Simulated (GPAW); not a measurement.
# A Mn chain with a B atom bridging one bond: transmission at several levels, part 2 of 2

Wanted: the zero-bias transmission of a Mn chain with a B atom bridging one bond on a ladder of levels, with run times.

GPAW 26.7.0; GPAW LCAO, PAW setups; Landauer transmission from Green's functions with principal layers (ASE), zero bias.

So far, conductance (G₀): step 2 (GPAW, dzp, PBE, GPAW) 1.05; step 3 (basis szp(dzp), PBE, GPAW) 0.964; step 4 (basis sz(dzp), PBE, GPAW) 1.08; step 5 (revPBE) 0.958.

## 8. Temperature 1000, mixing 0.25, mixing history 5 (continued)

Table of transmission of the three most open eigenchannels by energy, zero at the Fermi level:

```tsv
energy (eV)	channel 1 up	channel 2 up	channel 3 up	channel 1 down	channel 2 down	channel 3 down
-2.00	0.996	0.871	0.723	0.00732	5.5e-10	1.8e-10
-1.85	0.996	0.979	0.773	0.00461	5.4e-10	1.8e-10
-1.70	0.969	0.857	0.518	0.00201	5.3e-10	1.8e-10
-1.50	0.979	0.974	0.426	7.0e-5	3.4e-10	1.8e-10
-1.35	0.727	3.1e-9	1.4e-9	1.5e-4	9.2e-10	1.9e-10
-1.20	0.810	5.3e-10	1.5e-10	1.1e-6	3.8e-8	2.4e-10
-1.05	0.783	5.2e-10	1.5e-10	0.00568	3.8e-10	1.0e-10
-0.90	0.718	5.1e-10	1.5e-10	0.0250	4.2e-10	1.1e-10
-0.70	0.547	5.0e-10	1.4e-10	0.0170	4.0e-10	5.8e-11
-0.55	0.303	4.9e-10	1.4e-10	7.2e-4	3.4e-9	3.2e-10
-0.40	0.0172	4.7e-10	1.3e-10	0.109	5.0e-10	2.1e-10
-0.25	0.241	4.7e-10	1.3e-10	0.580	3.7e-10	1.7e-10
-0.10	0.717	4.6e-10	1.3e-10	0.912	0.109	0.102
0.00	0.875	4.5e-10	1.2e-10	0.893	0.0965	0.0465
0.10	0.948	4.5e-10	1.2e-10	0.877	0.381	0.0380
0.25	0.989	4.4e-10	1.2e-10	0.929	0.491	0.165
0.40	0.998	1.7e-8	2.0e-9	0.978	0.534	0.277
0.55	0.998	0.979	0.0602	0.995	0.543	0.328
0.70	0.993	0.933	0.167	0.998	0.556	0.369
0.90	0.986	0.864	0.321	0.997	0.595	0.468
1.05	0.980	0.839	0.419	0.996	0.637	0.590
1.20	0.975	0.825	0.491	0.992	0.823	0.726
1.35	0.968	0.820	0.523	0.952	0.863	0.143
1.50	0.955	0.822	0.486	0.949	0.750	0.471
1.70	0.889	0.822	2.4e-6	0.997	0.656	3.9e-10
1.85	0.949	0.814	8.9e-10	0.501	0.501	3.8e-10
2.00	0.975	0.801	3.3e-10	0.155	3.5e-9	3.9e-10
```

With these changes, and at 1000 K in place of 300 K, the conductance is 1.03 G₀ against 1.05 in the dzp run; T at the Fermi level, which temperature doesn't enter, is 0.955 against 0.956.

## 9. Another change of settings

A last run, with other settings again.

Contents of run.py:

```python
import json
import numpy as np
from ase import Atoms
from ase.transport.calculators import TransportCalculator
from gpaw import GPAW, FermiDirac
from gpaw.lcao.tools import get_lcao_hamiltonian
from scipy.linalg import eigh

# The junction with lead layers at both ends, along the third cell vector
device = Atoms(
    ['Mn', 'Mn', 'Mn', 'Mn', 'Mn', 'Mn', 'B', 'Mn', 'Mn', 'Mn', 'Mn', 'Mn', 'Mn'],
    positions=[
        [4.50000, 4.50000, 1.25000],
        [4.50000, 4.50000, 3.75000],
        [4.50000, 4.50000, 6.25000],
        [4.50000, 4.50000, 8.75000],
        [4.50000, 4.50000, 11.25000],
        [4.50000, 4.50000, 13.75000],
        [5.94964, 4.50000, 15.10000],
        [4.50000, 4.50000, 16.45000],
        [4.50000, 4.50000, 18.95000],
        [4.50000, 4.50000, 21.45000],
        [4.50000, 4.50000, 23.95000],
        [4.50000, 4.50000, 26.45000],
        [4.50000, 4.50000, 28.95000]],
    cell=[[9.0, 0.0, 0.0], [0.0, 9.0, 0.0], [0.0, 0.0, 30.2]],
    pbc=True,
    magmoms=[4.0, 4.0, 4.0, 4.0, 4.0, 4.0, 0.0, 4.0, 4.0, 4.0, 4.0, 4.0, 4.0])

# One principal layer of the lead: the first 2 atoms of the device
lead = Atoms(
    ['Mn', 'Mn'],
    positions=[
        [4.50000, 4.50000, 1.25000],
        [4.50000, 4.50000, 3.75000]],
    cell=[[9.0, 0.0, 0.0], [0.0, 9.0, 0.0], [0.0, 0.0, 5.0]],
    pbc=True,
    magmoms=[4.0, 4.0])

settings = dict(mode='lcao', basis='dzp', xc='PBE', h=0.18,
                occupations=FermiDirac(0.1), maxiter=60,
                mixer=dict(beta=0.05, nmaxold=8, weight=100.0),
                convergence=dict(density=0.0001))
energies = np.arange(-2, 2 + 1e-9, 0.05)
eta = 0.0001
n1, n2 = 1, 1
# k and -k transmit alike, so half of the mesh across the current serves
mesh = [(i, j) for i in range(n1) for j in range(n2) if (i, j) <= (-i % n1, -j % n2)]
weights = np.array([1 if (i, j) == (-i % n1, -j % n2) else 2 for i, j in mesh]) / (n1 * n2)

# [... helper functions left out ...]
fermi_lead = ground_state(lead, (1, 1, 11), 'lead.txt')
fermi_device = ground_state(device, (1, 1, 3), 'device.txt')
# [... loop over the mesh left out, but for ...]
        # Shift the lead onto the potential of the device's first layer
        shift = ((H[:, 0, 0] - H0[:, 0, 0]) / S0[0, 0]).real.mean()
# [...]
kT = 8.617333e-5 * 300
bias = [0.1, 0.2, 0.5, 1.0, 1.5, 2.0]
# [... integrals and printing left out ...]
```

Run with:

```console
$ OMP_NUM_THREADS=1 OPENBLAS_NUM_THREADS=1 python run.py
```

Run time: 9.3 min. Hardware: 1 thread of Arm Neoverse N1, shared host; peak memory 1.9 GiB.

The run finished. A setting was moved off its sound value on purpose, so it serves as a test and not as the result.

The fault put into the input: a principal layer shorter than the orbitals' reach (n_lead = 2 and period = 5.0).

The two runs compared:

```tsv
quantity	this run	sound run	difference
conductance (G₀)	0.91701	1.0522	-0.135
largest coupling past the next principal layer (eV)	0.19900	2.530e-7	0.199
largest misfit of the first principal layer (eV)	0.022321	0.10689	-0.0846
shift that aligns the lead (eV)	-0.0076665	-0.0053699	-0.00230
basis functions of a principal layer	58	116	-58
transmission at the Fermi level, spin up	0.89914	0.87359	0.0256
transmission at the Fermi level, spin down	0.87303	1.0378	-0.165
```

The two runs differ clearly in the largest misfit of the first principal layer: 0.0223 eV against 0.107 eV.

## 10. What came out

- conductance: 1.05 G₀
- transmission at the Fermi level, mean of the spins: 0.956

In the dzp basis the junction conducts 1.05 G₀ at 300 K, with T = 0.956 as the mean of the two spins at the Fermi level; the sz basis reaches that conductance within 10 %. The conductance differs from T at the Fermi level because it averages T(E) over the thermal window, about 0.09 eV wide, in which T changes. Measured against the first run (dzp), the nearest curve is that of dzp-revPBE (r.m.s. 0.35) and the farthest that of szp (0.90). Over the compared runs wall time goes from 289 s (sz) to 634 s (dzp-revPBE), on a shared host. The geometry was built from estimated bond lengths and not relaxed, so the numbers describe this model structure. The moments started parallel, and no other order was tried; chains of Cr or Mn atoms, among others, may prefer antiparallel neighbours. An evenly spaced straight chain is an idealisation: free chains tend to dimerise, zigzag or, where a band edge lies near the Fermi level, turn magnetic. The currents use the zero-bias T(E) throughout, which holds only while the bias is small against the distance to the nearest feature. One magnetic start was tried; another order may lie lower. Within about eight thermal energies of the Fermi level ln T(E) bends sharply from one computed energy to the next, or the lead's channel count changes, so the thermal averages, above all the thermopower, rest on an interpolation that may be rough.

[Logs are printed without paths, hosts, clocks, repeated set-up lines and the standing remarks that a program may print on its own settings, such as how far it seeks lower states.]

[Hosts, paths, dates, database ids (printed as entryN), source tags and the programs' standing remarks are cut or masked in the printed files.]
